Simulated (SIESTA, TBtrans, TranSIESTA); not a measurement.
# Green-function transport: 4 layers of graphene between Cu(111) leads, 3.2 Å off each face, part 3 of 5

How does 4 layers of graphene between Cu(111) leads, 3.2 Å off each face carry current as the voltage rises? The current runs along the third cell vector; the first and last atoms are layers of the leads.

SIESTA 5.4.2, TranSIESTA 5.4.2 and TBtrans 5.4.2; PBE, numerical atomic orbitals (SZP), PseudoDojo norm-conserving files converted to PSML; Green functions with half-infinite leads (the session's first sound run).

So far, transmission at the Fermi level: step 4 (transmission at zero bias) 8.8e-7. Also open channels of the lead: step 4 0.802.

In doubt: a PseudoDojo file used here is known to give poor structures and forces, which bears on pressures, cells, forces and phonons.

### 5. Self-consistent junction under bias, bias 0.2 V

This step: PBE, numerical atomic orbitals (SZP), PseudoDojo norm-conserving files converted to PSML; open system by non-equilibrium Green functions (TranSIESTA 5.4.2).

The lower lead's level is set to +0.1 eV and the upper one's to -0.1 eV. The run starts from the density of the voltage before, since a large jump in bias often fails to converge.

DEV.fdf reads:

```
SystemLabel DEV
NumberOfAtoms 22
NumberOfSpecies 2
%block ChemicalSpeciesLabel
  1 29 Cu
  2 6 C
%endblock ChemicalSpeciesLabel
LatticeConstant 1.0 Ang
%block LatticeVectors
  2.573869 0.000000 0.000000
  1.286934 2.229036 0.000000
  0.000000 0.000000 43.710215
%endblock LatticeVectors
AtomicCoordinatesFormat Ang
%block AtomicCoordinatesAndAtomicSpecies
  0.000000 0.000000 1.050777 1
  1.286934 0.743012 3.152332 1
  2.573869 1.486024 5.253887 1
  0.000000 0.000000 7.355442 1
  1.286934 0.743012 9.456997 1
  2.573869 1.486024 11.558552 1
  2.573869 1.486024 14.758552 2
  0.000000 0.000000 14.758552 2
  1.286934 0.743012 18.088552 2
  2.573869 1.486024 18.088552 2
  2.573869 1.486024 21.418552 2
  0.000000 0.000000 21.418552 2
  1.286934 0.743012 24.748552 2
  2.573869 1.486024 24.748552 2
  1.286934 0.743012 27.948552 1
  2.573869 1.486024 30.050107 1
  0.000000 0.000000 32.151662 1
  1.286934 0.743012 34.253217 1
  2.573869 1.486024 36.354772 1
  0.000000 0.000000 38.456327 1
  1.286934 0.743012 40.557882 1
  2.573869 1.486024 42.659437 1
%endblock AtomicCoordinatesAndAtomicSpecies
XC.Functional GGA
XC.Authors PBE
PAO.BasisSize SZP
PAO.EnergyShift 0.01 Ry
PAO.SplitNorm 0.15
Mesh.Cutoff 300 Ry
ElectronicTemperature 300 K
Spin non-polarized
MaxSCFIterations 120
SCF.MustConverge true
SCF.DM.Tolerance 0.002
SCF.H.Tolerance 0.03 eV
TS.SCF.DM.Tolerance 0.0001
TS.SCF.H.Tolerance 3.675e-04 Ry
SCF.Mixer.Method Pulay
SCF.Mixer.Weight 0.05
SCF.Mixer.History 4
WriteMullikenPop 1
%block kgrid.MonkhorstPack
  10 0 0 0.0
  0 10 0 0.0
  0 0 2 0.0
%endblock kgrid.MonkhorstPack
%block TS.Elecs
  Left
  Right
%endblock TS.Elecs
%block TS.Elec.Left
  HS ELEC.TSHS
  DM-init bulk
  chemical-potential Left
  semi-inf-direction -A3
  electrode-position 1
  bulk true
  Eta 0.0001 eV
  Out-of-core true
  tbt.Out-of-core false
%endblock TS.Elec.Left
%block TS.Elec.Right
  HS ELEC.TSHS
  DM-init bulk
  chemical-potential Right
  semi-inf-direction +A3
  electrode-position end -1
  bulk true
  Eta 0.0001 eV
  Out-of-core true
  tbt.Out-of-core false
%endblock TS.Elec.Right
%block TS.ChemPots
  Left
  Right
%endblock TS.ChemPots
%block TS.ChemPot.Left
  mu V/2
  contour.eq
    begin
      C-Left
      T-Left
    end
%endblock TS.ChemPot.Left
%block TS.Contour.C-Left
  part circle
  from -130.0 eV + V/2 to -10 kT + V/2
  points 40
  method g-legendre
%endblock TS.Contour.C-Left
%block TS.Contour.T-Left
  part tail
  from prev to inf
  points 10
  method g-fermi
%endblock TS.Contour.T-Left
%block TS.ChemPot.Right
  mu -V/2
  contour.eq
    begin
      C-Right
      T-Right
    end
%endblock TS.ChemPot.Right
%block TS.Contour.C-Right
  part circle
  from -130.0 eV - V/2 to -10 kT - V/2
  points 40
  method g-legendre
%endblock TS.Contour.C-Right
%block TS.Contour.T-Right
  part tail
  from prev to inf
  points 10
  method g-fermi
%endblock TS.Contour.T-Right
TS.Elecs.Neglect.Principal true
TS.Contours.Eq.Pole 2.5 eV
%block TS.Contours.nEq
  neq
%endblock TS.Contours.nEq
%block TS.Contour.nEq.neq
  part line
  from -|V|/2 - 5 kT to |V|/2 + 5 kT
  delta 0.02 eV
  method mid-rule
%endblock TS.Contour.nEq.neq
Diag.ParallelOverK true
SaveElectrostaticPotential true
DM.UseSaveDM true
SolutionMethod transiesta
TS.Voltage 0.2 eV
TS.SCF.dQ.Converge false
TS.Contours.nEq.Eta 0.005 eV
```

On the command line:

```bash
$ OMP_NUM_THREADS=1 mpirun -n 4 siesta DEV.fdf > main.scf0.2.out
```

The program printed:

```text
[set-up: chosen lines alone; mixer, timer, moment and ruler lines and repeats of a warning are left out throughout]
                           *  WELCOME TO SIESTA  *
reinit: Reading from file DEV.fdf
reinit: System Label: DEV
Semicore shell(s) with  8 electrons included in the valence for Cu
# WARNING: This information might be incomplete!
siesta: System type = bulk
initatomlists: Number of atoms, orbitals, and projectors:     22   254   316
redata: Spin configuration                          = none
redata: Mesh Cutoff                                 =   300.0000 Ry
redata: Max. number of SCF Iter                     =      120
Total number of electrons:   298.000000
siesta: k-grid: Number of k-points = 116
Electrode: Left has very few k-points in the semi-infinite direction, at least 20 is recommended.
ts: Voltage                                         =    0.2000 Volts
ts: Electronic temperature                          =  300.000000 K
ts: Solution method                                 =    BTD
ts:           >> Electrodes <<
ts: >> Left
ts:   Semi-infinite direction for electrode         = negative wrt. E3
ts:   Chemical shift                                =    0.100000 eV
ts:   Electronic temperature                        =  300.000000 K
ts:   Bulk H, S in electrode region                 =    T
ts: >> Right
ts:   Semi-infinite direction for electrode         = positive wrt. E3
ts:   Chemical shift                                =   -0.100000 eV
ts:   Electronic temperature                        =  300.000000 K
ts:   Bulk H, S in electrode region                 =    T
ts:            >> Residual contour <<
ts:    Number of poles                              =   16
ts:    Number of poles                              =   16
ts:          >> Equilibrium contour <<
ts:         >> non-Equilibrium contour <<
 Left principal cell is perfect!
 Right principal cell is perfect!
Attempting to read DM, EDM from TSDE file... Succeeded...
                     *  WELCOME TO TRANSIESTA  *
InitMesh: MESH = 24 x 24 x 480 = 276480
InitMesh: Mesh cutoff (required, used) =   300.000   320.398 Ry
[...]
transiesta: Charge distribution, target =    298.00000
Total charge                  [Q]  :    297.99385
Device                        [D]  :    183.61736
Left                          [E1] :    56.62069
Left                 / device [C1] :     0.37850
Right                         [E2] :    56.62069
Right                / device [C2] :     0.37730
Other                         [O]  :      0.37931
Excess charge                [dQ]  : -6.14669E-03
ts-q:         D        E1        C1        E2        C2         dQ
ts-q:   183.588    56.621     0.393    56.621     0.358 -0.392E-01
[...]
iscf     Eharris(eV)        E_KS(eV)     FreeEng(eV)     dDmax    Ef(eV) dHmax(eV)
ts-scf:    1   -82220.698829   -82225.461630   -82225.461630  0.029013 -2.811896 19.547157
ts-q:   187.213    56.621    -7.071    56.621     0.529 -0.371E+01
ts-scf:    2   -76966.214540   -80284.432359   -80284.432359  1.850420 -2.811896570.965518
ts-q:   183.345    56.621     0.424    56.621     0.413 -0.198E+00
ts-scf:    3   -82459.126663   -82219.666370   -82219.666370  1.852464 -2.811896 51.329278
ts-q:   183.785    56.621     0.466    56.621     0.355  0.226E+00
ts-scf:    4   -82225.520942   -82227.938751   -82227.938751  0.037464 -2.811896 12.472974
ts-q:   183.574    56.621     0.424    56.621     0.391  0.880E-02
ts-scf:    5   -82225.529217   -82228.142094   -82228.142094  0.029736 -2.811896 16.228861
ts-q:   183.700    56.621     0.441    56.621     0.346  0.108E+00
ts-scf:    6   -82223.615149   -82227.274584   -82227.274584  0.051140 -2.811896 14.690991
ts-q:   183.779    56.621     0.376    56.621     0.433  0.209E+00
ts-scf:    7   -82223.291116   -82227.808131   -82227.808131  0.043255 -2.811896 16.849539
ts-q:   183.542    56.621     0.315    56.621     0.333 -0.189E+00
ts-scf:    8   -82212.027203   -82221.299482   -82221.299482  0.052731 -2.811896 36.911360
ts-q:   183.603    56.621     0.351    56.621     0.382 -0.436E-01
ts-scf:    9   -82228.982045   -82227.223112   -82227.223112  0.038374 -2.811896  5.646135
ts-q:   183.531    56.621     0.365    56.621     0.346 -0.137E+00
ts-scf:   10   -82225.449274   -82226.417815   -82226.417815  0.021009 -2.811896 10.637088
ts-q:   183.624    56.621     0.388    56.621     0.385  0.167E-01
ts-scf:   11   -82229.465768   -82228.130628   -82228.130628  0.018098 -2.811896  4.914746
ts-q:   183.641    56.621     0.386    56.621     0.382  0.296E-01
ts-scf:   12   -82228.121181   -82228.128382   -82228.128382  0.006644 -2.811896  1.846204
ts-q:   183.631    56.621     0.376    56.621     0.392  0.188E-01
[... 64 further cycles ...]
ts-scf:   77   -82227.844739   -82227.844236   -82227.844236  0.000018 -2.811896  0.012025
ts-q:   183.617    56.621     0.378    56.621     0.377 -0.613E-02
ts-scf:   78   -82227.843416   -82227.843838   -82227.843838  0.000034 -2.811896  0.007917
ts-q:   183.618    56.621     0.378    56.621     0.377 -0.563E-02
ts-scf:   79   -82227.850089   -82227.846833   -82227.846833  0.000211 -2.811896  0.013642
ts-q:   183.618    56.621     0.378    56.621     0.377 -0.598E-02
ts-scf:   80   -82227.839777   -82227.843395   -82227.843395  0.000078 -2.811896  0.047802
ts-q:   183.617    56.621     0.378    56.621     0.377 -0.611E-02
ts-scf:   81   -82227.844434   -82227.843956   -82227.843956  0.000209 -2.811896  0.008325
ts-q:   183.617    56.621     0.379    56.621     0.377 -0.602E-02
ts-scf:   82   -82227.845281   -82227.844597   -82227.844597  0.000008 -2.811896  0.011425
ts-q:   183.617    56.621     0.378    56.621     0.377 -0.608E-02
ts-scf:   83   -82227.843538   -82227.844081   -82227.844081  0.000168 -2.811896  0.008682
ts-q:   183.617    56.621     0.378    56.621     0.377 -0.619E-02
ts-scf:   84   -82227.842174   -82227.843156   -82227.843156  0.000045 -2.811896  0.006545
ts-q:   183.617    56.621     0.379    56.621     0.377 -0.595E-02
ts-scf:   85   -82227.847064   -82227.845050   -82227.845050  0.000073 -2.811896  0.013983
ts-q:   183.617    56.621     0.378    56.621     0.377 -0.609E-02
ts-scf:   86   -82227.842918   -82227.844019   -82227.844019  0.000017 -2.811896  0.007797
ts-q:   183.617    56.621     0.378    56.621     0.377 -0.611E-02
ts-scf:   87   -82227.843362   -82227.843688   -82227.843688  0.000128 -2.811896  0.021995
ts-q:   183.617    56.621     0.378    56.621     0.377 -0.613E-02
ts-scf:   88   -82227.843749   -82227.843736   -82227.843736  0.000021 -2.811896  0.004330
SCF Convergence by DM+H criterion
max |DM_out - DM_in|         :     0.0000213096
max |H_out - H_in|      (eV) :     0.0043295629
     Q(TS) - Q(dev)          :    -0.0061304369
SCF cycle converged after 88 iterations
[...]
siesta: E_KS(eV) =           -73512.4730
[...]
Max    0.412118    constrained
[...]
Max    0.412118    constrained
[...]
transiesta: Charge distribution, target =    298.00000
Total charge                  [Q]  :    297.99387
Device                        [D]  :    183.61736
Left                          [E1] :    56.62069
Left                 / device [C1] :     0.37849
Right                         [E2] :    56.62069
Right                / device [C2] :     0.37732
Other                         [O]  :      0.37931
Excess charge                [dQ]  : -6.13044E-03
[...]
siesta: Final energy (eV):
siesta:  Band Struct. =  -10690.537302
siesta:       Kinetic =   33794.752547
siesta:       Hartree =  263116.531488
siesta:         Edftu =       0.000000
siesta:       Eso     =       0.000000
siesta:    Ext. field =       0.000000
siesta:         Exch. =   -8824.961539
siesta:         Corr. =    -486.208280
siesta:     Bulk bias =       0.000000
siesta:   Exch.-corr. =   -9311.169819
siesta:  Ion-electron = -561069.094751
siesta:       Ion-ion =  199956.507490
siesta:       Ekinion =       0.000000
siesta: D3 dispersion =       0.000000
siesta:         Total =  -73512.473046
ts:         E-dN  =      -3.875205
ts:     Band Stru =   -6270.705156
ts:       Kinetic =   19665.536480
ts:      Ion-elec = -555655.249374
ts:         Total =  -82227.843736
siesta:         Fermi =      -2.811896
siesta: Atomic forces (eV/Ang):
siesta:      1   -0.000001   -0.000000   -0.043165
siesta:      2   -0.000015   -0.000009   -0.081938
siesta:      3   -0.000020   -0.000012   -0.075700
siesta:      4    0.000027    0.000016    0.181502
siesta:      5   -0.000009   -0.000005   -0.015676
siesta:      6   -0.000051   -0.000029   -0.412118
siesta:      7   -0.000411   -0.000229   -0.043412
siesta:      8    0.000411    0.000229   -0.108695
siesta:      9   -0.000362   -0.000222   -0.000892
siesta:     10    0.000362    0.000215   -0.007421
siesta:     11   -0.000418   -0.000237    0.005290
siesta:     12    0.000416    0.000250    0.002137
siesta:     13   -0.000370   -0.000227    0.067501
siesta:     14    0.000372    0.000220    0.084137
siesta:     15    0.000051    0.000029    0.406858
siesta:     16   -0.000001    0.000006    0.032111
siesta:     17   -0.000011   -0.000006   -0.068342
siesta:     18    0.000002    0.000001   -0.026711
siesta:     19    0.000008    0.000004   -0.009113
siesta:     20    0.000020    0.000011    0.055741
siesta:     21   -0.000007   -0.000004    0.043308
siesta:     22   -0.000002   -0.000001   -0.046100
siesta: ----------------------------------------
siesta:    Tot   -0.000009    0.000000   -0.060701
[...]
WARNING: BASIS_ENTHALPY and BASIS_HARRIS_ENTHALPY files are deprecated. They will be removed in future releases.
[...]
Mulliken Atomic Populations:
Atom #   charge [q] valence [e]  Species
     1    -0.000000   19.000000  Cu
     2     0.000400   18.999600  Cu
     3     0.000009   18.999991  Cu
     4    -0.032831   19.032831  Cu
     5    -0.096658   19.096658  Cu
     6     0.173474   18.826526  Cu
     7    -0.020329    4.020329  C
     8    -0.016781    4.016781  C
     9    -0.003945    4.003945  C
    10    -0.002805    4.002805  C
    11    -0.001237    4.001237  C
    12    -0.002324    4.002324  C
    13    -0.019764    4.019764  C
    14    -0.015277    4.015277  C
    15     0.173036   18.826964  Cu
    16    -0.096498   19.096498  Cu
    17    -0.020166   19.020166  Cu
    18    -0.010951   19.010951  Cu
    19    -0.002216   19.002216  Cu
    20     0.000819   18.999181  Cu
    21     0.000173   18.999827  Cu
    22     0.000000   19.000000  Cu
--------------------
 Total     0.006130
[...]
Job completed
Job completed
```

Elapsed: 9 min, on 4 MPI ranks of Intel Xeon Platinum 8252C at 3.80GHz (Skylake/Cascade Lake), shared host; peak memory 0.81 GiB.

Electrostatic, planar mean. The potential energy less that at 0 V, bias 0.2 V by z:

```csv
z (Å),"potential energy less that at 0 V, bias 0.2 V (eV)"
0,0.1000
2,0.101
4,0.102
6,0.102
8,0.102
10,0.101
12,0.0999
14,0.106
16,0.0927
18,0.0601
20,-0.0248
22,-0.0756
24,-0.101
26,-0.102
28,-0.100
30,-0.101
32,-0.101
34,-0.102
36,-0.103
38,-0.103
40,-0.102
42,-0.101
```

The open region is not held to a fixed charge; it ends 0.0061 electron under neutrality, which is small. Between means over 1.5 Å inside either lead (below z = 11.6 and above 32.2 Å) the potential energy changes by 101 % of the bias.

### 6. Transmission and current under bias, bias 0.2 V

This step: PBE, numerical atomic orbitals (SZP), PseudoDojo norm-conserving files converted to PSML; open system by non-equilibrium Green functions (TBtrans 5.4.2).

The transmission is formed anew from the Hamiltonian under bias, and the current is its integral weighted by the difference of the leads' Fermi functions.

TBT.fdf reads:

```
TS.Voltage 0.2 eV
%block TBT.k
  20 0 0 0.0
  0 20 0 0.0
  0 0 1 0.0
%endblock TBT.k
%block TBT.Contour.line
  from -1.02 eV to 1.02 eV
  delta 0.04 eV
  method mid-rule
%endblock TBT.Contour.line
TBT.T.Bulk true
TBT.DOS.Gf true
TBT.T.Eig 0
TBT.Elecs.Eta 0.0001 eV
%include DEV.fdf
```

On the command line:

```bash
$ OMP_NUM_THREADS=1 mpirun -n 4 tbtrans TBT.fdf > main.tbt0.2.out
```

The program printed:

```text
[set-up: chosen lines alone; mixer, timer, moment and ruler lines and repeats of a warning are left out throughout]
                           *  WELCOME TO TBtrans  *
reinit: Reading from file TBT.fdf
reinit: System Label: DEV
tbt: Number of transport k-points = 202
tbt: Electronic temperature (reference)             =  300.0000 K
tbt: Voltage                                        =    0.2000 Volts
tbt:           >> Electrodes <<
tbt: >> Left
tbt:   Chemical shift                               =    0.100000 eV
tbt:   Electronic temperature                       =  300.000000 K
tbt:   Electrode self-energy imaginary Eta          =  0.1000E-03 eV
tbt: >> Right
tbt:   Chemical shift                               =   -0.100000 eV
tbt:   Electronic temperature                       =  300.000000 K
tbt:   Electrode self-energy imaginary Eta          =  0.1000E-03 eV
ts:              >> TBtrans contour <<
 Left principal cell is perfect!
 Right principal cell is perfect!
Region (16): [A]-device
  [ 4 -- 19 ]
  [ 1 -- 3 ]
  [ 4 -- 6 ]
  [ 20 -- 22 ]
  [ 17 -- 19 ]
Region (7): [TRI] device region
tbt: [memory] sum of electrode and sparse: 3.994 MB
tbt: Estimated file size of DEV.TBT.nc: 10.111 MB
[...]
Currents (ensure entire Fermi function window):
Left -> Right, V [V] / I [A]: 0.200000     V / 0.781633E-11 A
Left -> Right, V [V] / P [W]: 0.200000     V / -.615397E-12 W
```

It took 22 s on 4 MPI ranks; peak memory 0.19 GiB.

This step gave:

```yaml
transmission_at_the_fermi_level: 9.29e-7
current: 1.56e-11 A, both spins
```

One spin; bias 0.2 V. Transmission against energy, zero at the mean Fermi level:

```
energy (eV)  transmission
     -1.000        6.4e-7
     -0.960        6.3e-7
     -0.880        6.1e-7
     -0.840        6.0e-7
     -0.800        6.0e-7
     -0.720        5.8e-7
     -0.680        5.8e-7
     -0.640        5.7e-7
     -0.560        5.4e-7
     -0.520        5.4e-7
     -0.440        5.5e-7
     -0.400        5.6e-7
     -0.360        5.6e-7
     -0.280        5.9e-7
     -0.240        6.1e-7
     -0.200        6.3e-7
     -0.120        7.0e-7
     -0.080        7.4e-7
     -0.040        8.2e-7
      0.000        9.3e-7
      0.040        1.1e-6
      0.080        1.3e-6
      0.120        1.6e-6
      0.200        3.0e-6
      0.240        4.4e-6
      0.280        6.7e-6
      0.360        1.9e-5
      0.400        3.7e-5
      0.440        8.0e-5
      0.520        3.3e-4
      0.560        3.8e-4
      0.640        7.0e-4
      0.680        8.9e-4
      0.720        7.3e-4
      0.800        7.3e-4
      0.840       0.00168
      0.880        5.1e-4
      0.960        6.2e-4
      1.000       0.00555
```

The current is 15.6 pA for both spins, so I/V is 1.0e-6 G0. TBtrans prints one spin, half of that. By hand: Landauer's sum over the window from -0.1 to 0.1 eV: T at five even points is 7.2e-7, 8.0e-7, 9.3e-7, 1.1e-6, 1.4e-6, Simpson's rule gives a mean of 9.7e-7, and I ≈ 77.48 µS × 9.7e-7 × 0.2 V = 15.1 pA, with sharp Fermi edges.

### 7. Self-consistent junction under bias, bias 0.4 V

This step: PBE, numerical atomic orbitals (SZP), PseudoDojo norm-conserving files converted to PSML; open system by non-equilibrium Green functions (TranSIESTA 5.4.2).

The bias moves on to 0.4 V from the last converged density.

Changes to DEV.fdf since step 5:

```diff
@@ -146,3 +146,3 @@
 SolutionMethod transiesta
-TS.Voltage 0.2 eV
+TS.Voltage 0.4 eV
 TS.SCF.dQ.Converge false
```

On the command line:

```bash
$ OMP_NUM_THREADS=1 mpirun -n 4 siesta DEV.fdf > main.scf0.4.out
```

The program printed:

```text
[...]
initatomlists: Number of atoms, orbitals, and projectors:     22   254   316
siesta: k-grid: Number of k-points = 116
ts: Voltage                                         =    0.4000 Volts
Attempting to read DM, EDM from TSDE file... Succeeded...
InitMesh: MESH = 24 x 24 x 480 = 276480
[...]
iscf     Eharris(eV)        E_KS(eV)     FreeEng(eV)     dDmax    Ef(eV) dHmax(eV)
[...]
ts-scf:   50   -82227.838903   -82227.836123   -82227.836123  0.000164 -2.811896  0.004996
ts-q:   183.618    56.621     0.379    56.621     0.377 -0.569E-02
[...]
ts-scf:   52   -82227.835681   -82227.838423   -82227.838423  0.000033 -2.811896  0.005327
ts-q:   183.617    56.621     0.379    56.621     0.377 -0.603E-02
ts-scf:   53   -82227.843124   -82227.840763   -82227.840763  0.000061 -2.811896  0.003319
[...]
SCF Convergence by DM+H criterion
max |DM_out - DM_in|         :     0.0000609002
max |H_out - H_in|      (eV) :     0.0033187700
     Q(TS) - Q(dev)          :    -0.0060282710
SCF cycle converged after 53 iterations
Total charge                  [Q]  :    297.99397
Excess charge                [dQ]  : -6.02827E-03
siesta:         Total =  -73512.470073
siesta:         Fermi =      -2.811896
Job completed
```

It took 6 min on 4 MPI ranks; peak memory 0.81 GiB.

Electrostatic, planar mean. Table of potential energy less that at 0 V, bias 0.4 V by z:

```csv
z (Å),"potential energy less that at 0 V, bias 0.4 V (eV)"
0,0.200
1,0.200
2,0.201
3,0.201
4,0.202
5,0.202
6,0.202
7,0.202
8,0.202
9,0.202
10,0.201
11,0.201
12,0.200
13,0.203
14,0.208
15,0.208
16,0.196
17,0.174
18,0.163
19,0.123
20,-0.0115
21,-0.107
22,-0.119
23,-0.158
24,-0.204
25,-0.213
26,-0.208
27,-0.201
28,-0.200
29,-0.200
30,-0.200
31,-0.200
32,-0.201
33,-0.201
34,-0.201
35,-0.201
36,-0.201
37,-0.201
38,-0.201
39,-0.201
40,-0.201
41,-0.201
42,-0.201
43,-0.201
```

The open region is not held to a fixed charge; it ends 0.0060 electron under neutrality, which is small. Between means over 1.5 Å inside either lead (below z = 11.6 and above 32.2 Å) the potential energy changes by 100 % of the bias.

(Continued in part 4 of 5.)

[Logs are printed without paths, hosts, clocks, repeated set-up lines and the standing remarks that a program may print on its own settings, such as how far it seeks lower states.]

[Hosts, paths, dates, database ids (printed as entryN), source tags and the programs' standing remarks are cut or masked in the printed files.]

[The hand estimate by Mott's formula is printed only where it lies within 25 % of the full integral.]
